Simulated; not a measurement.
# Calculated records

## 2H-WTe2 bilayer (2H stacking) in a perpendicular field

The cell holds 6 atoms: 4 Te and 2 W. Cell: a = 3.443 Å, b = 3.443 Å, c = 28.335 Å, α = 90.0°, β = 90.0°, γ = 120.0°. Regions: layer 1: 2H-WTe2, 3 atoms (2 Te and 1 W); layer 2: 2H-WTe2, 3 atoms (2 Te and 1 W). Vacuum lies along c.

```
method                                        : plane-wave DFT, PBEsol-D3(BJ), built-in PAW (and 3 further levels or steps)
program                                       : unnamed code
settings of one run                           : cutoff 420 eV, 18×18×1 k-mesh, smearing width 0.05 eV, 2 layers, stack 2H-WTe2 bilayer (2H stacking), PAW set soft 2
cost                                          : 12 runs, 7.4 min in all on 4 threads of Intel Xeon Platinum 8488C (Sapphire Rapids), shared host (the runs of this entry)
notes                                         : The program’s warnings: xc potential rough in thin density. Semilocal functionals give gaps that are too small, and excitons are not included. The field series itself is without spin-orbit coupling.
gap without field                             : 0.828 eV
ionisation energy, upper face                 : 4.54 eV
electron affinity, upper face                 : 3.71 eV
equivalent conductor thickness, atoms held    : 12.6 Å
equivalent conductor thickness, atoms relaxed : 12.6 Å
```

The induced dipole equals that of a perfect conductor 12.57 Å thick, while the outer atoms lie 10.34 Å apart; an out-of-plane ε follows only once a thickness t is chosen, by 1 − 1/ε = 12.57 Å / t. The gap goes from 0.83 eV to 0.82 eV at 0.3 V/Å.

[Logs are printed without paths, hosts, clocks, repeated set-up lines and the standing remarks that a program may print on its own settings, such as how far it seeks lower states.]

[Hosts, paths, dates, database ids (printed as entryN), source tags and the programs' standing remarks are cut or masked in the printed files.]

[Maps of the electrostatic potential energy from the program leave out the sawtooth potential of an applied field or a dipole correction, so their vacuum need not be flat; planar profiles and work functions include it.]
